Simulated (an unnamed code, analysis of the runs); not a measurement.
# Scatterers in a linear Pt chain, part 3 of 4

Wanted: T(E), conductance and thermopower of the chain with each of a few defects.

unnamed code; DFT PBE, plane waves, PAW; relaxation of a chain's period (the session's first sound run).

So far, channels at the energy nearest the Fermi level, one spin: step 3 (bands of the perfect wire) 4.

## 5. Transmission between the leads, spin collinear, defect one Pt replaced by W

This step: DFT PBE, plane waves, PAW; transmission of a junction in a chain (unnamed code).

The cell is now read as a scatterer between two semi-infinite leads, named by two sites one period apart. The scattering states in its self-consistent potential are matched to the leads' states at each energy. One point across is taken, as for a wire in vacuum.

The input, input.yaml:

```yaml
crystal:
  lattice:
    - [7.5, 0.0, 0.0]
    - [0.0, 7.5, 0.0]
    - [0.0, 0.0, 31.0377103835]
  atoms:
    - { symbol: Pt, position: [0.5, 0.5, 2.0e-10] }
    - { symbol: Pt, position: [0.5, 0.5, 0.0757631977] }
    - { symbol: Pt, position: [0.5, 0.5, 0.1515263952] }
    - { symbol: Pt, position: [0.5, 0.5, 0.2272895927] }
    - { symbol: Pt, position: [0.5, 0.5, 0.3048780515] }
    - { symbol: Pt, position: [0.5, 0.5, 0.3879921627], spin: -0.09 }
    - { symbol: W, position: [0.5, 0.5, 0.4619995987], spin: 1.29 }
    - { symbol: Pt, position: [0.5, 0.5, 0.5360012357], spin: -0.09 }
    - { symbol: Pt, position: [0.5, 0.5, 0.6191116085] }
    - { symbol: Pt, position: [0.5, 0.5, 0.6967126308], spin: 0.09 }
    - { symbol: Pt, position: [0.5, 0.5, 0.7727104072] }
    - { symbol: Pt, position: [0.5, 0.5, 0.8484736047] }
    - { symbol: Pt, position: [0.5, 0.5, 0.9242368022] }
magnetization:
  spin_polarized: true
kpoints:
  mp_grid: { grid: [1, 1, 4] }
scf:
  occupations: { method: fermi_dirac, width: 0.05 }
hamiltonian:
  xc: pbe
output:
  transmission:
    e_range: [-2, 2]
    de: 0.035
    kmesh: [1, 1]
    reduced_basis: true
    leads: [[12, 0]]
  dos: { projected: true, e_range: [-4, 3] }
  write_potential: true
  write_density: true
  volumetric_format: npy
  elf: true
```

On the command line:

```sh
$ dft run input.yaml --threads 4 --pin off --max-ram 8192MiB --backend cpu --events-out ev --progress --plain --runs-dir out
```

Numbers of over 12 decimals in the logs are rounded to 6 here.

Log:

```text
[...]
Crystal: 13 atoms, lattice volume = 1745.871 Å³
Basis set: ecut = 420 eV, 34151 PW (Γ)
Bands: 139, of which v1, the nominal top of the filled ones, is band 115 counted from 1 (114 counted from 0)
Symmetry: 8 space group operations
[...]
k-points: 3 of 4 (time reversal used)
[...]
Starting moments: Σ|m| = 1.56 μB on 4 of 13 sites
[...]
SCF iter   1: F=—  HF=-160628.408832 eV  |F-HF|=—  |Δ(HF+E_count)|=         —  Δρ=1.60e-2 (↑1.55e-2 ↓1.60e-2)  dr2=1.87e1  dr2_m=8.50e-2  M=1.236 μB ∫|m|=1.720 μB  β_m=0.30  ethr=3.10e-3  ⟨swp⟩=6.5  Hψ=2915  notcnv=0  defer=20
[...]
SCF iter  21: F=-160625.561780 eV  HF=-160625.561780 eV  |F-HF|=2.81e-8  |Δ(HF+E_count)|=   1.33e-8  Δρ=5.72e-7 (↑5.72e-7 ↓3.86e-7)  dr2=3.25e-8  dr2_m=1.66e-9  M=2.189 μB ∫|m|=3.240 μB  ethr=3.71e-11  ⟨swp⟩=21.3  Hψ=3278  notcnv=0
SCF 1 converged in 21 iterations: F = -160625.561780 eV  dr2 = 3.25e-8
[...]
transmission: 78 of 468 steps passed
transmission: 117 of 468 steps passed
[...]
transmission: 468 of 468 steps passed
[...]
SCF iter   3: F=—  HF=-160625.562846 eV  |F-HF|=—  |Δ(HF+E_count)|=   5.33e-3  Δρ=3.45e-4 (↑3.45e-4 ↓3.37e-4)  dr2=8.65e-2  dr2_m=1.93e-4  M=2.148 μB ∫|m|=3.296 μB  ethr=4.35e-7  ⟨swp⟩=1.0  Hψ=2109  notcnv=0
an SCF along what the orbitals of the run's state read of its open shells (or to have them read: on a GPU, or by another smearing), with the run's symmetry operations kept, reached no lower state that the run goes on to. This is no proof of a minimum
the search or the solves at the SCF's close seem to have found levels that the self-consistency loop had missed (the run counts 4). By its estimate they hold under 1e-12 electrons; where the run keeps them, the occupations were computed again with them
WARN: The output density's exchange-correlation potential varies sharply where the density is thin. Do not read a vacuum level from v_tot or v_xc, or from such a field of the output density. On a cell that repeats whose density bears no net charge and no dipole along the vacuum's axis use v_es (v_loc + v_h of the components); under efield.dipole_correction with no amplitude use v_es + v_field, which holds any externa [...]
SCF converged after 21 iterations
Magnetization: 2.1889 μB (116.0945 up, 113.9055 down)
Absolute magnetization: 3.2423 μB (∫|ρ↑−ρ↓|, with the PAW one-centre terms)
[...]
Per-site moments (μB) at R_I (Å): [(-0.038921, 0.970000), (-0.0068131, 0.970000), (0.034757, 0.970000), (0.054834, 0.970000), (-0.016810, 0.993369), (-0.098125, 0.947521), (1.270456, 0.947447), (-0.098331, 0.947447), (-0.012821, 0.993530), (0.059447, 0.973004), (0.035422, 0.970000), (-0.00893673, 0.970000), (-0.040397, 0.970000)]
Free energy (F): -160625.561780 eV
[...]
Internal energy: -160625.406186 eV  (E = F + TS)
E sigma→0 (E₀):  -160625.483983 eV
Entropy (-TS):   -0.155595 eV (-11.969 meV/atom)
Fermi energy:    -2.686391 eV
[...]
--- Band table (eV; the first three rows and the last of 6) ---
  k-point 0 ↑: bands = [... 111 lower, -3.0862, -2.8347, -2.8074, -2.8010, -2.7123, -2.5725, -2.5297, -2.4453, ... 20 higher]
  k-point 1 ↑: bands = [... 111 lower, -3.0389, -2.9152, -2.8534, -2.8074, -2.8010, -2.6531, -2.5254, -2.5254, ... 20 higher]
  k-point 2 ↑: bands = [... 111 lower, -2.9697, -2.9306, -2.9306, -2.8074, -2.8010, -2.6197, -2.6197, -2.6093, ... 20 higher]
  k-point 2 ↓: bands = [... 111 lower, -2.9324, -2.9324, -2.8532, -2.5851, -2.5465, -2.5465, -2.4360, -1.9917, ... 20 higher]
--- Transmission ---
  basis      : 497 plane waves across, 39 finite elements along
  points     : 1, standing for a mesh of 1 x 1
[...]
crystal 0  : Pt1, at the sites [12, 0], period 2.3515 Å, over 16.46 Å; its Hamiltonian steps by up to 84.5 meV: too much for a lead, lay more layers or, if its atoms are ordered, name the step of that order
[...]
filled         : 39.8 meV under the level at which it is neutral
    channels       : 4.000000e0 up, 4.000000e0 down
[...]
junction   : crystal 0 to crystal 0, 0.48 to 29.16 Å
    transmission   : 2.264196e0 up, 1.363943e0 down
    error estimate : 2.326769e-4 up, 4.087818e-4 down from the reduction of the transverse basis, at the most 3.169096e-3 at -1.440000 eV
    conductance    : 2.4633e14 S/m² at 300 K (2.4607e14 on every other energy)
    error estimate : 0.1 % from the energy spacing and 0.0 % from band edges of the leads and from resonances (wavevectors taken as independent; lower de), 0.0 % from the reduction of the transverse basis, 9.1 % from the steps of its leads' Hamiltonians or their offsets (lay more layers), 2.6 % from the distance to neutral
    resistance     : 2.0629e-3 Ω µm² beyond half of each lead's own
```

Elapsed: 5.2 min, on 4 threads of Arm Neoverse V1, shared host; peak memory 4.9 GiB.

This step gave:

```yaml
energy_at_zero_smearing: -160625.4840 eV
total_moment: 2.189 μB
absolute_moment: 3.242 μB
transmission_at_the_energy_nearest_the_fermi_level_spin_up: 2.264
transmission_at_the_energy_nearest_the_fermi_level_spin_down: 1.364
channels_at_the_energy_nearest_the_fermi_level_spin_up: 4
channels_at_the_energy_nearest_the_fermi_level_spin_down: 4
step_of_the_lead_s_hamiltonian: 84.5 meV
conductance_of_the_junction: 1.788 G₀
```

Table of transmission by energy, zero at the Fermi level:

| energy (eV) | spin up | spin down |
| --- | --- | --- |
| -2.00 | 1.46 | 1.20 |
| -1.90 | 1.41 | 1.14 |
| -1.79 | 1.36 | 1.09 |
| -1.69 | 1.30 | 1.78 |
| -1.58 | 1.25 | 0.998 |
| -1.48 | 1.19 | 0.922 |
| -1.37 | 1.18 | 1.22 |
| -1.26 | 2.03 | 1.36 |
| -1.23 | 1.61 | 1.39 |
| -1.12 | 1.64 | 1.36 |
| -1.02 | 1.63 | 1.30 |
| -0.92 | 1.61 | 1.25 |
| -0.81 | 1.59 | 1.21 |
| -0.70 | 1.60 | 1.20 |
| -0.60 | 1.64 | 1.20 |
| -0.49 | 1.71 | 1.22 |
| -0.39 | 1.80 | 1.25 |
| -0.28 | 1.92 | 1.29 |
| -0.18 | 2.10 | 1.33 |
| -0.07 | 2.27 | 1.36 |
| -0.04 | 2.29 | 1.36 |
| -0.01 | 2.26 | 1.36 |
| 0.07 | 2.08 | 1.34 |
| 0.17 | 1.68 | 1.25 |
| 0.28 | 1.43 | 1.17 |
| 0.38 | 1.17 | 1.12 |
| 0.48 | 0.411 | 1.07 |
| 0.59 | 0.534 | 1.03 |
| 0.69 | 0.838 | 0.997 |
| 0.80 | 0.903 | 0.975 |
| 0.91 | 0.912 | 0.960 |
| 1.01 | 0.912 | 0.962 |
| 1.11 | 0.925 | 0.969 |
| 1.22 | 0.933 | 0.979 |
| 1.36 | 0.940 | 0.996 |
| 1.47 | 0.944 | 0.980 |
| 1.57 | 0.947 | 0.00815 |
| 1.68 | 0.949 | 0.683 |
| 1.78 | 0.952 | 0.827 |
| 1.89 | 0.954 | 0.873 |
| 1.99 | 0.956 | 0.896 |

The open channels of the lead by energy, zero at the Fermi level:

| energy (eV) | spin up | spin down |
| --- | --- | --- |
| -2.000 | 3 | 3 |
| -1.895 | 3 | 3 |
| -1.790 | 3 | 3 |
| -1.685 | 4 | 4 |
| -1.615 | 4 | 4 |
| -1.510 | 6 | 6 |
| -1.405 | 6 | 6 |
| -1.300 | 6 | 6 |
| -1.195 | 6 | 6 |
| -1.090 | 6 | 6 |
| -0.985 | 6 | 6 |
| -0.915 | 6 | 6 |
| -0.810 | 6 | 6 |
| -0.705 | 6 | 6 |
| -0.600 | 6 | 6 |
| -0.495 | 6 | 6 |
| -0.390 | 4 | 4 |
| -0.285 | 4 | 4 |
| -0.215 | 4 | 4 |
| -0.110 | 4 | 4 |
| -0.005 | 4 | 4 |
| 0.100 | 4 | 4 |
| 0.205 | 4 | 4 |
| 0.310 | 4 | 4 |
| 0.415 | 3 | 3 |
| 0.485 | 3 | 3 |
| 0.590 | 3 | 3 |
| 0.695 | 3 | 3 |
| 0.800 | 3 | 3 |
| 0.905 | 3 | 3 |
| 1.010 | 1 | 1 |
| 1.115 | 1 | 1 |
| 1.185 | 1 | 1 |
| 1.290 | 1 | 1 |
| 1.395 | 1 | 1 |
| 1.500 | 1 | 1 |
| 1.605 | 1 | 1 |
| 1.710 | 1 | 1 |
| 1.815 | 1 | 1 |
| 1.885 | 1 | 1 |

Projected DOS an atom over height of the atomic layer and energy from the Fermi level. Layers: Pt Pt Pt Pt Pt Pt W Pt Pt Pt Pt Pt Pt (hydrogen named only where alone); broadened by a Gaussian of 0.15 eV, since few k-points sample the long cell.

Ten even steps from '0' (0.07 states/eV) to '9' (9.17 states/eV), each cell a mean:
```
0000003000000
0000000000000
0000000000000
1110000000111
1111100011111
1122201022211
1112414142111
4213902094124
4432600052344
3544410144453
3425340435243
4354291924534
4573252522754
1221111100211
0001011101000
0000010100000
0001020201000
0101110111010
0001010001000
1011011101101
1011022201101
0121011101320
```
Columns: height of the atomic layer (Å) from 6.2e-9 to 28.7 (not evenly spaced); rows upwards: energy from the Fermi level (eV) from -3.98 to 1.47.

Site moment by atom:

| atom | site moment (μB) |
| --- | --- |
| Pt1 | -0.04 |
| Pt2 | -0.01 |
| Pt3 | 0.03 |
| Pt4 | 0.05 |
| Pt5 | -0.02 |
| Pt6 | -0.10 |
| W7 | 1.27 |
| Pt8 | -0.10 |
| Pt9 | -0.01 |
| Pt10 | 0.06 |
| Pt11 | 0.04 |
| Pt12 | -0.01 |
| Pt13 | -0.04 |

Spin density in the ca plane at fractional y = 0.500, with atoms of Pt and W within 0.2 Å of it.

Ten even steps from '0' (-0.11 e/Å³) to '9' (0.51 e/Å³), each cell a mean:
```
11111111111111111111111111111111111111111111
11111111111111111111111111111111111111111111
11111111111111111111111111111111111111111111
11111111111111111111111111111111111111111111
11111111111111111111111112111111111111111111
11111111111111111111111222221111111111111111
11111111111111111111111234322111111111111111
11111111111111111111112358632111111111111111
11112121111111111111111358632111111111111111
21122222111111111000012345432100001111111112
21122222111111111111012346532101101111111111
11111111111111111111112369732111111111111111
11111111111111111111112246532111111111111111
11111111111111111111111223221111111111111111
11111111111111111111111122211111111111111111
11111111111111111111111111111111111111111111
11111111111111111111111111111111111111111111
11111111111111111111111111111111111111111111
11111111111111111111111111111111111111111111
11111111111111111111111111111111111111111111
```
Columns run along c (16.0 Å, from fractional 0.17 to 0.68 of the cell), rows up along a (7.5 Å). Atoms in or near the plane, at fractional coordinates: Pt at (0.23, 0.50), Pt at (0.30, 0.50), Pt at (0.39, 0.50), W at (0.46, 0.50), Pt at (0.54, 0.50), Pt at (0.62, 0.50).

ELF in the ca plane at fractional y = 0.500, with atoms of Pt and W within 0.2 Å of it. It is the smooth field of the valence electrons, not physical close to the nuclei.

Values, 11 rows by 16 columns, each cell a mean:
```
0.01 0.01 0.01 0.01 0.02 0.01 0.01 0.01 0.01 0.02 0.01 0.02 0.01 0.01 0.02 0.01
0.03 0.04 0.04 0.03 0.06 0.03 0.05 0.07 0.07 0.09 0.06 0.07 0.03 0.04 0.05 0.03
0.13 0.16 0.16 0.12 0.17 0.10 0.16 0.22 0.23 0.24 0.22 0.21 0.11 0.13 0.16 0.11
0.26 0.30 0.29 0.25 0.32 0.21 0.27 0.36 0.32 0.32 0.36 0.34 0.22 0.26 0.31 0.24
0.36 0.47 0.46 0.36 0.57 0.30 0.46 0.49 0.41 0.58 0.36 0.56 0.34 0.40 0.54 0.31
0.43 0.57 0.57 0.42 0.67 0.34 0.58 0.58 0.48 0.43 0.40 0.67 0.43 0.49 0.64 0.36
0.33 0.41 0.40 0.32 0.49 0.27 0.40 0.44 0.37 0.52 0.36 0.49 0.30 0.35 0.46 0.29
0.23 0.26 0.26 0.21 0.28 0.18 0.24 0.33 0.31 0.30 0.34 0.31 0.19 0.22 0.27 0.20
0.09 0.12 0.12 0.08 0.13 0.07 0.12 0.17 0.18 0.20 0.17 0.17 0.08 0.09 0.12 0.08
0.02 0.03 0.03 0.02 0.04 0.02 0.03 0.05 0.04 0.06 0.04 0.05 0.02 0.02 0.04 0.02
0.00 0.00 0.01 0.01 0.01 0.00 0.01 0.01 0.01 0.01 0.01 0.01 0.00 0.01 0.01 0.00
```
Columns run along c (16.0 Å, from fractional 0.17 to 0.68 of the cell), rows up along a (7.5 Å). Atoms in or near the plane, at fractional coordinates: Pt at (0.23, 0.50), Pt at (0.30, 0.50), Pt at (0.39, 0.50), W at (0.46, 0.50), Pt at (0.54, 0.50), Pt at (0.62, 0.50).

Valence density in the ca plane at fractional y = 0.500, with atoms of Pt and W within 0.2 Å of it. It is the smooth field of the valence electrons, not physical close to the nuclei.

Ten steps, logarithmic in the rise over the least value, from '0' (0 e/Å³) to '9' (11 e/Å³), each cell a mean:
```
00000000000000000000000000000000000000000000
00000000000000000000000000000000000000000000
00000000000000000000000000000000000000000000
00000000000000000000000000000000000000000000
00000000000000000000000000000000000000000000
00001110000110000011100011100011100000110000
21122321112232111223221122211223221112232111
43235653234665322456532345532346642224664323
74468985346887533688754578754578874347887535
85479997458998634799964687874689985358998646
75468986457998534799864678864589975357998545
53357764335776423577643467643467753235776434
32223432223443211244322234322234432123443222
11111111111111100111111111111111111011111111
00000000000000000000000000000000000000000000
00000000000000000000000000000000000000000000
00000000000000000000000000000000000000000000
00000000000000000000000000000000000000000000
00000000000000000000000000000000000000000000
00000000000000000000000000000000000000000000
```
Columns run along c (16.0 Å, from fractional 0.17 to 0.68 of the cell), rows up along a (7.5 Å). Atoms in or near the plane, at fractional coordinates: Pt at (0.23, 0.50), Pt at (0.30, 0.50), Pt at (0.39, 0.50), W at (0.46, 0.50), Pt at (0.54, 0.50), Pt at (0.62, 0.50).

By hand: the program gives 2.4633 × 10^14 S/m² over the cell's cross-section of 56.25 Å² = 5.625 × 10^-19 m², so one cell conducts 1.386 × 10^-4 S. Divided by G0 = 2e²/h = 7.748 × 10^-5 S this is 1.79 G0, a resistance of 7.22 kΩ.

The conductance is 1.79 G₀, with 4 spin-up and 4 spin-down channels open in the lead. The lead's Hamiltonian steps by 84.5 meV, which the program calls too much for a lead. The largest term of the program's error estimate is 9 %.

## 6. Conductance and thermopower from T(E)

This step: Landauer integrals over the computed T(E), interpolated linearly between its energies (analysis of the runs above).

Conductance and thermopower are moments of T(E) over the thermal window; sliding the window along E stands for a gate that leaves T(E) rigid.

This step gave:

```yaml
conductance_at_300_k_interpolated_from_t_e: 1.786 G₀
thermopower_at_300_k: 3.300 μV/K
lorenz_number_over_l0: 0.9668
spin_polarisation_of_the_transmission: 24.63 %
```

T(E) held rigid; rough near sharp steps of T(E). Table of conductance at 300 K by shift of the leads' level:

| shift of the leads' level (eV) | conductance at 300 K (G₀) |
| --- | --- |
| -1.65 | 1.27 |
| -1.55 | 1.13 |
| -1.45 | 1.29 |
| -1.40 | 1.29 |
| -1.30 | 1.49 |
| -1.20 | 1.52 |
| -1.10 | 1.49 |
| -1.05 | 1.47 |
| -0.95 | 1.44 |
| -0.85 | 1.41 |
| -0.75 | 1.4 |
| -0.65 | 1.41 |
| -0.60 | 1.42 |
| -0.50 | 1.47 |
| -0.40 | 1.54 |
| -0.30 | 1.60 |
| -0.20 | 1.69 |
| -0.15 | 1.74 |
| -0.05 | 1.80 |
| 0.05 | 1.72 |
| 0.15 | 1.51 |
| 0.20 | 1.42 |
| 0.30 | 1.26 |
| 0.40 | 1.07 |
| 0.50 | 0.759 |
| 0.60 | 0.794 |
| 0.65 | 0.867 |
| 0.75 | 0.929 |
| 0.85 | 0.938 |
| 0.95 | 0.935 |
| 1.05 | 0.941 |
| 1.10 | 0.946 |
| 1.20 | 0.954 |
| 1.30 | 0.963 |
| 1.40 | 0.964 |
| 1.45 | 0.940 |
| 1.55 | 0.701 |
| 1.65 | 0.744 |

T(E) held rigid; rough near sharp steps of T(E). The thermopower at 300 K by shift of the leads' level:

| shift of the leads' level (eV) | thermopower at 300 K (μV/K) |
| --- | --- |
| -1.65 | 10.4 |
| -1.55 | 1.15 |
| -1.40 | -0.681 |
| -1.30 | -10.8 |
| -1.20 | 2.24 |
| -1.10 | 1.44 |
| -0.95 | 1.55 |
| -0.85 | 1.10 |
| -0.75 | 0.156 |
| -0.65 | -1.11 |
| -0.50 | -3.38 |
| -0.40 | -2.27 |
| -0.30 | -3.74 |
| -0.15 | -3.84 |
| -0.05 | -0.0985 |
| 0.05 | 6.90 |
| 0.15 | 10.1 |
| 0.30 | 8.80 |
| 0.40 | 18.4 |
| 0.50 | 18.4 |
| 0.65 | -9.53 |
| 0.75 | -2.12 |
| 0.85 | -0.0178 |
| 0.95 | -0.0264 |
| 1.10 | -0.692 |
| 1.20 | -0.658 |
| 1.30 | -0.532 |
| 1.40 | 1.95 |
| 1.55 | 22.7 |
| 1.65 | -16.9 |

The two levels move by half the bias each and T(E) is held rigid. Table of current from the zero-bias T(E) by bias:

| bias (V) | current from the zero-bias T(E) (μA) |
| --- | --- |
| 0.000 | 0 |
| 0.100 | 13.8 |
| 0.200 | 27.2 |
| 0.300 | 40.2 |
| 0.400 | 52.5 |
| 0.500 | 64.3 |
| 0.600 | 75.6 |
| 0.700 | 86.4 |
| 0.800 | 96.8 |
| 0.900 | 107 |
| 1.000 | 116 |
| 1.100 | 124 |
| 1.200 | 132 |
| 1.300 | 141 |
| 1.400 | 150 |
| 1.500 | 159 |
| 1.600 | 168 |
| 1.700 | 177 |
| 1.800 | 186 |
| 1.900 | 196 |
| 2.000 | 205 |

By hand, Mott's formula: S = −(π²k²T/3e) d ln T/dE, and π²k²T/3e = 7.33 μV/K × eV at 300 K. The computed T is 3.63 at -0.075 eV and 3.42 at +0.065 eV (both spins added), so d ln T/dE ≈ -0.406 per eV and S ≈ 2.98 μV/K, against 3.30 from the integrals.

The thermopower is 3.30 μV/K. The Lorenz ratio is 0.97, where the Wiedemann-Franz law gives 1. Moving the level by up to 0.1 eV either way gives -2.5 to 9.5 μV/K.

(Part 3 of 4 ends here.)

[Logs are printed without paths, hosts, clocks, repeated set-up lines and the standing remarks that a program may print on its own settings, such as how far it seeks lower states.]

[Hosts, paths, dates, database ids (printed as entryN), source tags and the programs' standing remarks are cut or masked in the printed files.]
